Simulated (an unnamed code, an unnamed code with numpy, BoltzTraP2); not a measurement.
# Carriers in NaCuI2 (invented, CuAu-ordered zincblende type), part 3 of 3

Aim: where do the bands of NaCuI2 (invented, CuAu-ordered zincblende type) have their extrema, how heavy are electrons and holes, and what Seebeck coefficient follows?

unnamed code; DFT PBEsol, scalar-relativistic, plane waves, PAW.

So far, gap on the ground-state mesh (eV): step 2 (a first look on a coarse mesh) 1.44; step 3 (rough relaxation) 1.66; step 4 (relaxing the structure) 1.65; step 5 (tight relaxation) 1.65; step 7 (effective masses) 1.65.

### 8. Transport from the interpolated bands

Boltzmann transport with one relaxation time: doping only moves the chemical potential, and τ drops out of the Seebeck and Hall coefficients.

This step: DFT PBEsol, scalar-relativistic, plane waves, PAW (unnamed code with numpy post-processing).

This step gave:

```yaml
hole_density_of_states_mass_at_300_k: 4.36 m_e, all valleys
electron_density_of_states_mass_at_300_k: 0.236 m_e, all valleys; rough where light
gap_used: 1.651 eV
```

Rigid bands, constant relaxation time; rows that the mesh does not resolve are left out; y agrees with x. Transport, by row, the first 40 of 46 rows:

```csv
T (K),"doping (cm^-3, + holes)",mu - E_VBM (eV),S x (uV/K),S z (uV/K),sigma/tau x (1/(Ω m s)),sigma/tau z (1/(Ω m s)),kappa_e/tau x (W/(m K s)),kappa_e/tau z (W/(m K s)),S² sigma/tau x (W/(m K² s)),S² sigma/tau z (W/(m K² s)),"R_H, B along z (cm³/C)",Lorenz number (1e-8 V²/K²),conductivity mass (m_e),minority/majority carriers,mean S with tau ~ 1/DOS (uV/K)
300,-1.00e21,2.588,-22.3,-19.4,5.33e19,5.40e19,4.01e14,4.01e14,2.64e10,2.02e10,-0.00424,2.5,0.527,7.70e-45,16.9
300,-3.00e20,2.195,-19.1,-19.1,2.22e19,2.32e19,1.61e14,1.67e14,8.13e9,8.45e9,-0.0194,2.41,0.375,1.00e-37,-2.1
300,-1.00e20,1.944,-35.8,-37.2,9.23e18,9.32e18,6.58e13,6.66e13,1.18e10,1.29e10,-0.0614,2.38,0.304,4.90e-33,-15.6
300,-3.00e19,1.789,-72.9,-74.2,3.17e18,3.13e18,2.12e13,2.10e13,1.69e10,1.72e10,-0.207,2.23,0.268,6.70e-30,-44.1
300,-3.00e18,1.661,-218.2,-219,3.46e17,3.35e17,1.99e12,1.95e12,1.65e10,1.61e10,-2.09,1.93,0.247,9.50e-27,-173.3
300,-1.00e18,1.627,-307.2,-307.7,1.16e17,1.13e17,6.52e11,6.41e11,1.10e10,1.07e10,-6.27,1.88,0.245,1.10e-25,-258.8
300,-1.00e17,1.564,-502.9,-503.2,1.17e16,1.13e16,6.46e10,6.36e10,2.95e9,2.87e9,-62.7,1.85,0.244,1.20e-23,-452.7
300,1.00e17,0.1999,885,852.7,2.15e15,2.71e14,1.16e10,1.38e9,1.68e9,1.97e8,39,1.79,1.85,1.20e-23,822.8
300,1.00e18,0.1403,686.6,654.3,2.15e16,2.71e15,1.16e11,1.38e10,1.01e10,1.16e9,3.89,1.79,1.85,1.20e-25,624.5
300,3.00e18,0.1119,592,559.8,6.44e16,8.12e15,3.47e11,4.15e10,2.26e10,2.54e9,1.3,1.79,1.85,1.30e-26,529.9
300,1.00e19,0.0805,488.5,456.5,2.14e17,2.70e16,1.16e12,1.38e11,5.12e10,5.62e9,0.388,1.79,1.85,1.20e-27,426.7
300,3.00e19,0.0514,394.7,363.1,6.42e17,8.00e16,3.47e12,4.15e11,1.00e11,1.05e10,0.129,1.8,1.86,1.30e-28,333.5
300,1.00e20,0.0178,293.7,263.6,2.12e18,2.56e17,1.16e13,1.38e12,1.83e11,1.78e10,0.0379,1.82,1.88,1.10e-29,234.9
300,3.00e20,-0.0171,206.4,180.8,6.23e18,6.99e17,3.47e13,4.07e12,2.65e11,2.29e10,0.0122,1.86,1.93,9.10e-31,154.5
300,1.00e21,-0.0688,121.8,113.2,1.95e19,1.90e18,1.14e14,1.26e13,2.89e11,2.43e10,0.0036,1.97,2.07,3.70e-32,92.8
600,-1.00e21,2.572,-42.4,-35,5.33e19,5.34e19,8.52e14,8.10e14,9.57e10,6.55e10,-0.00423,2.62,0.529,1.80e-22,28.6
600,-3.00e20,2.188,-38.4,-39,2.19e19,2.28e19,3.13e14,3.24e14,3.24e10,3.47e10,-0.0194,2.38,0.381,9.90e-19,-7.7
600,-1.00e20,1.935,-70.1,-72,9.03e18,9.15e18,1.21e14,1.23e14,4.43e10,4.75e10,-0.0615,2.24,0.311,4.00e-16,-34.6
600,-3.00e19,1.771,-132,-134.1,3.05e18,3.03e18,3.72e13,3.73e13,5.31e10,5.44e10,-0.208,2.04,0.278,3.10e-14,-89.1
600,-1.00e19,1.679,-209.5,-211.5,1.06e18,1.05e18,1.22e13,1.22e13,4.67e10,4.68e10,-0.626,1.92,0.266,5.70e-13,-161.3
600,-3.00e18,1.603,-306.2,-308.2,3.25e17,3.19e17,3.61e12,3.60e12,3.05e10,3.03e10,-2.09,1.86,0.262,8.20e-12,-255.3
600,-1.00e18,1.542,-398.8,-400.7,1.09e17,1.07e17,1.20e12,1.19e12,1.73e10,1.71e10,-6.27,1.84,0.261,7.90e-11,-346.9
600,-1.00e17,1.421,-596.3,-598.1,1.09e16,1.07e16,1.19e11,1.19e11,3.88e9,3.82e9,-62.7,1.83,0.26,8.20e-9,-543.9
600,1.00e17,0.4586,970.7,960,1.92e15,2.03e14,1.79e10,2.10e9,1.81e9,1.87e8,36.1,1.56,2.1,8.30e-9,927.3
600,1.00e18,0.3395,772.3,761.6,1.92e16,2.03e15,1.79e11,2.10e10,1.14e10,1.18e9,3.61,1.56,2.1,8.30e-11,728.9
600,3.00e18,0.2827,677.6,667,5.75e16,6.08e15,5.37e11,6.31e10,2.64e10,2.70e9,1.2,1.56,2.1,9.20e-12,634.3
600,1.00e19,0.2202,573.9,563.4,1.92e17,2.02e16,1.79e12,2.10e11,6.31e10,6.43e9,0.361,1.57,2.1,8.20e-13,530.7
600,3.00e19,0.163,479.5,469.2,5.74e17,6.06e16,5.37e12,6.30e11,1.32e11,1.33e10,0.12,1.57,2.1,9.10e-14,436.6
600,1.00e20,0.0991,376.4,367,1.91e18,2.00e17,1.79e13,2.09e12,2.70e11,2.69e10,0.036,1.57,2.11,7.90e-15,334.6
600,3.00e20,0.0377,283.6,276.5,5.66e18,5.84e17,5.37e13,6.19e12,4.55e11,4.47e10,0.0119,1.59,2.13,8.00e-16,244.9
600,1.00e21,-0.0405,185.6,184.8,1.83e19,1.83e18,1.79e14,1.99e13,6.29e11,6.25e10,0.00349,1.64,2.2,5.30e-17,154.8
900,-3.00e20,2.175,-59.7,-59.7,2.15e19,2.23e19,4.66e14,4.71e14,7.66e10,7.96e10,-0.0194,2.38,0.388,3.00e-12,-13.3
900,-1.00e20,1.918,-102,-104.2,8.73e18,8.88e18,1.68e14,1.70e14,9.08e10,9.65e10,-0.0616,2.13,0.321,2.40e-10,-55.1
900,-3.00e19,1.74,-177,-179.5,2.90e18,2.90e18,5.08e13,5.14e13,9.09e10,9.36e10,-0.208,1.95,0.291,8.00e-9,-125.7
900,-1.00e19,1.627,-261.2,-263.8,1.00e18,9.97e17,1.68e13,1.70e13,6.84e10,6.93e10,-0.627,1.87,0.282,1.00e-7,-207.3
900,-3.00e18,1.523,-360.9,-363.5,3.05e17,3.02e17,5.02e12,5.07e12,3.97e10,4.00e10,-2.09,1.84,0.278,1.30e-6,-305.8
900,-1.00e18,1.435,-454.4,-457,1.02e17,1.01e17,1.67e12,1.69e12,2.11e10,2.11e10,-6.28,1.83,0.277,1.20e-5,-398.9
900,-1.00e17,1.255,-651.7,-654.7,1.02e16,1.01e16,1.77e11,1.70e11,4.35e9,4.35e9,-62.7,1.9,0.276,0.0013,-596.5
900,1.00e17,0.7368,996.1,862.3,1.76e15,1.93e14,7.92e10,5.63e10,1.74e9,1.43e8,30.1,6.44,2.28,0.0013,25.7
900,1.00e18,0.5583,814,810.8,1.74e16,1.80e15,2.19e11,2.89e10,1.15e10,1.18e9,3.33,1.41,2.31,1.30e-5,760.3
```

Mean of the diagonal. Seebeck coefficient against p-type doping:

```csv
p-type doping (cm^-3),300 K (μV/K),600 K (μV/K),900 K (μV/K)
1.0e17,874,967,952
1.0e18,676,769,813
3.0e18,581,674,719
1.0e19,478,570,615
3.0e19,384,476,521
1.0e20,284,373,417
3.0e20,198,281,324
1.0e21,119,185,223
```

The density of states has structure finer than the step of the table below, so its rows give means over 0.1 eV, whole bins alone (the curve runs from -1.5 to 3.14 eV). Peaks (eV: height): -1.32: 32.3, -1.06: 11.8, -0.84: 11.4.

Density of states against energy, zero at the valence-band maximum; means over each step:

```csv
energy (eV),density of states (states/eV/cell)
-1.4,0.527
-1.3,17.3
-1.2,7.78
-1.1,8.78
-1.0,6.79
-0.9,9.12
-0.8,9.54
-0.7,6.50
-0.6,6.16
-0.5,7.14
-0.4,7.20
-0.3,5.53
-0.2,3.78
-0.1,3.22
0.0,0.620
0.1,0
0.2,0
0.3,0
0.4,0
0.5,0
0.6,0
0.7,0
0.8,0
0.9,0
1.0,0
1.1,0
1.2,0
1.3,0
1.4,0
1.5,0
1.6,4.5e-4
1.7,0.0226
1.8,0.0452
1.9,0.0672
2.0,0.0894
2.1,0.113
2.2,0.143
2.3,0.173
2.4,0.208
2.5,0.289
2.6,0.509
2.7,0.753
2.8,1.14
2.9,1.22
3.0,1.23
```

Settings: bands on 14×14×8 points, 1162 star functions (5 a point), sums on 77×77×50; no shift of the gap.

The thermal density-of-states mass of electrons, 0.24 mₑ, agrees with 0.23 mₑ from the curvature and the valley count.

### 9. BoltzTraP2

A public code on the same bands checks the own sums.

This step: DFT PBEsol, scalar-relativistic, plane waves, PAW; rigid bands, constant relaxation time (BoltzTraP2 26.3.1).

The run is started by

```bash
$ btp2 -vv -n 2 interpolate -m 5 -e -0.1 -E 0.1 boltztrap.boltztrap
$ btp2 -vv -n 2 integrate interpolation.bt2 300:1000:300
```

Numbers of over 12 decimals in the logs are rounded to 6 here.

The program printed:

```text
[... loader messages cut ...]
INFO    │ successfully loaded a VASP calculation
INFO    │ Fermi energy: 0.214213
INFO    │ Number of independent second-order linear response tensors: 2
INFO    │ Nvalence (before BANDANA) = 62.0
INFO    │ BANDANA output
INFO    │ 26 0.134435 0.139293 True
INFO    │ 27 0.137257 0.154186 True
INFO    │ 28 0.137257 0.181430 True
INFO    │ 29 0.146140 0.183881 True
INFO    │ 30 0.149778 0.183881 True
INFO    │ 31 0.244544 0.344759 True
INFO    │ 32 0.300031 0.354748 True
INFO    │ 33 0.308237 0.377816 True
INFO    │ Nvalence (after BANDANA chops off low and high lying bands) = 10.0
INFO    │ there are 180 irreducible k points in the input
INFO    │ 900 irreducible k points have been requested
INFO    │ 16 unique rotations
INFO    │ 14400 total k points in the sphere
INFO    │ 1105 irreducible k points have been generated
INFO    │ the interpolation took 0.102 s
INFO    │ about to save the results to <dir>
INFO    │ saving the results took 0.0415 s
INFO    │ successfully loaded a BT2 calculation
INFO    │ Fermi energy: 0.214213
INFO    │ sucessfully loaded interpolation.bt2
INFO    │ rebuilding the bands took 0.189 s
INFO    │ computing the DOS took 0.105 s
INFO    │ smoothing the DOS took 0.000489 s
INFO    │ Temperatures: [300. 600. 900.]
INFO    │ Fermi level from DFT: 0.214213
INFO    │ Refined Fermi level: 0.214337
INFO    │ Intrinsic chemical potential for each T: [0.21433664 0.21433664 0.21433664]
INFO    │ Chemical potentials: [0.16071338 0.16118793 0.16166247 0.16213701 0.16261155 0.16308609
INFO    │  ...
INFO    │ computing the FD moments took 0.089 s
INFO    │ trace output file: interpolation.trace
INFO    │ conductivity/seebeck output file: interpolation.condtens
INFO    │ Hall coefficient output file: interpolation.halltens
INFO    │ JSON output file: interpolation.btj
```

Elapsed: 4.2 s, on 2 threads of Arm Neoverse V2, shared host; peak memory 0.69 GiB; 3.9 s of CPU time.

Resolved: 1.6 or more steps of the interpolation mesh to the thermal or Fermi wavevector, and some 400 points in the thermal shell; interpolated between the rows of .condtens and .halltens to the stated doping; y agrees with x. Transport, by row:

```csv
T (K),"doping (cm^-3, + holes)",mu - E_VBM (eV),S x (uV/K),S z (uV/K),sigma/tau x (1/(Ω m s)),sigma/tau z (1/(Ω m s)),kappa_e/tau x (W/(m K s)),kappa_e/tau z (W/(m K s)),"R_H xyz, B along z (cm³/C)",resolved by the mesh
300,-1.00e21,2.587,-17.6,-10.2,5.09e19,5.54e19,4.21e14,3.95e14,-0.00462,yes
300,-3.00e20,2.196,-26.2,-16.1,2.20e19,2.38e19,1.63e14,1.64e14,-0.0201,no
300,-1.00e20,1.944,-37.5,-36.4,8.68e18,8.86e18,6.91e13,6.79e13,-0.065,no
300,-3.00e19,1.79,-69.7,-70.3,3.30e18,3.18e18,2.10e13,2.30e13,-0.199,no
300,-1.00e19,1.714,-134.5,-137.1,1.09e18,1.13e18,7.46e12,6.90e12,-0.642,no
300,-1.00e18,1.63,-305,-316.2,1.21e17,1.14e17,6.51e11,6.20e11,-6.03,no
300,1.00e18,0.1404,684.3,654.2,2.17e16,2.71e15,1.17e11,1.39e10,3.53,yes
300,1.00e19,0.0805,486.3,456.4,2.17e17,2.70e16,1.17e12,1.39e11,0.353,yes
300,3.00e19,0.0514,392.4,363.1,6.48e17,7.99e16,3.52e12,4.17e11,0.118,yes
300,1.00e20,0.0178,291.6,264,2.14e18,2.56e17,1.18e13,1.38e12,0.0356,yes
300,3.00e20,-0.0173,204.9,181.7,6.24e18,6.98e17,3.53e13,4.06e12,0.012,yes
300,1.00e21,-0.069,122.1,113.1,1.94e19,1.91e18,1.15e14,1.26e13,0.0036,yes
600,-1.00e21,2.572,-41.5,-34.1,5.30e19,5.36e19,8.59e14,8.03e14,-0.00425,yes
600,-3.00e20,2.189,-39.6,-39.9,2.19e19,2.28e19,3.13e14,3.21e14,-0.0195,yes
600,-1.00e20,1.935,-70.2,-70.8,8.94e18,9.05e18,1.23e14,1.26e14,-0.0621,no
600,-3.00e19,1.772,-132.7,-133.3,3.08e18,3.11e18,3.66e13,3.73e13,-0.205,no
600,-1.00e19,1.681,-211.6,-212.3,1.07e18,1.08e18,1.21e13,1.21e13,-0.62,no
600,-1.00e18,1.544,-400.1,-403.2,1.10e17,1.10e17,1.21e12,1.18e12,-6.19,no
600,1.00e18,0.3395,771.8,761.5,1.92e16,2.03e15,1.80e11,2.10e10,3.52,yes
600,1.00e19,0.2202,573.5,563.3,1.92e17,2.03e16,1.80e12,2.10e11,0.352,yes
600,3.00e19,0.1629,479.1,469.1,5.75e17,6.07e16,5.41e12,6.30e11,0.117,yes
600,1.00e20,0.0991,376.1,366.9,1.91e18,2.00e17,1.80e13,2.09e12,0.0352,yes
600,3.00e20,0.0376,283.5,276.4,5.66e18,5.85e17,5.40e13,6.19e12,0.0117,yes
600,1.00e21,-0.0406,185.7,184.6,1.83e19,1.83e18,1.80e14,1.99e13,0.00346,yes
900,-1.00e21,2.55,-60.9,-49.1,5.31e19,5.23e19,1.31e15,1.17e15,-0.00418,yes
900,-3.00e20,2.175,-60,-60.3,2.15e19,2.23e19,4.67e14,4.70e14,-0.0194,yes
900,-1.00e20,1.918,-102,-103.2,8.72e18,8.86e18,1.68e14,1.72e14,-0.0617,no
900,-3.00e19,1.741,-177.2,-178.1,2.92e18,2.95e18,5.04e13,5.14e13,-0.207,no
900,-1.00e19,1.628,-262.1,-263.1,1.01e18,1.02e18,1.67e13,1.69e13,-0.622,yes
900,-1.00e18,1.437,-455.4,-457,1.03e17,1.03e17,1.66e12,1.67e12,-6.22,yes
900,1.00e18,0.5583,813.9,810.8,1.74e16,1.80e15,2.18e11,2.81e10,3.28,yes
900,1.00e19,0.3795,615.7,613.9,1.74e17,1.80e16,2.13e12,2.31e11,0.329,yes
900,3.00e19,0.294,521.1,519.4,5.23e17,5.39e16,6.40e12,6.93e11,0.109,yes
900,1.00e20,0.1992,417.7,416.2,1.74e18,1.79e17,2.13e13,2.30e12,0.0328,yes
900,3.00e20,0.1101,323.7,323.1,5.17e18,5.30e17,6.40e13,6.84e12,0.0108,yes
900,1.00e21,0.0033,222.3,223.8,1.68e19,1.71e18,2.13e14,2.22e13,0.00315,yes
```

Where its mesh resolves the carriers it lies within 7 µV/K of the own sums, in the mean over directions.

### 10. Outcome

```json
{"gap": "1.651 eV, direct", "valence-band maximum": "Γ", "conduction-band minimum": "Γ", "electron masses (mₑ)": "0.225, 0.225, 0.235", "hole masses along [100], from the top branch down (mₑ)": "5.21, 0.325, 1.26", "hole masses along [001], from the top branch down (mₑ)": "4.91, 4.91, 0.476", "Seebeck coefficient at 300 K, p-type 1e19 cm⁻³ (x, y, z)": "488, 488, 456 µV/K"}
```

NaCuI2 (invented, CuAu-ordered zincblende type) has a direct gap of 1.65 eV at this level, from Γ to Γ, with conductivity masses of 0.23 mₑ (from the curvature) for electrons and 1.9 mₑ (thermal average) for holes. The conduction valley is nearly isotropic. The valence top is 2-fold degenerate, so holes have several branches whose masses depend on direction. At 1e20 cm⁻³ and 300 K the power factor over τ is larger for holes, by a factor of 11; equal relaxation times are assumed, which favours heavy bands. BoltzTraP2 and the finer own interpolation differ by 0 µV/K in the median over 24 shared points, 6 at most. In a two-band k·p picture mₑ/m* = 1 + E_P/E_g, which gives a Kane energy of 6 eV: the mass scales with the gap, so a level that opens the gap makes the electrons heavier. Between 1e17 and 1e18 cm⁻³ the Seebeck coefficient of holes falls by 198 µV/K, the (k/e) ln 10 = 198 µV/K a decade of a non-degenerate gas. Semilocal functionals usually give gaps that are too small, and light masses that are too light along with them. Spin–orbit coupling is left out, which can shift and split bands of the heavier elements. The structure was built on a prototype and is not known to exist; its stability against other structures was not tested.

[Launcher and loader lines and one remark on files are left out of these logs.]

[Logs are printed without paths, hosts, clocks, repeated set-up lines and the standing remarks that a program may print on its own settings, such as how far it seeks lower states.]

[Hosts, paths, dates, database ids (printed as entryN), source tags and the programs' standing remarks are cut or masked in the printed files.]
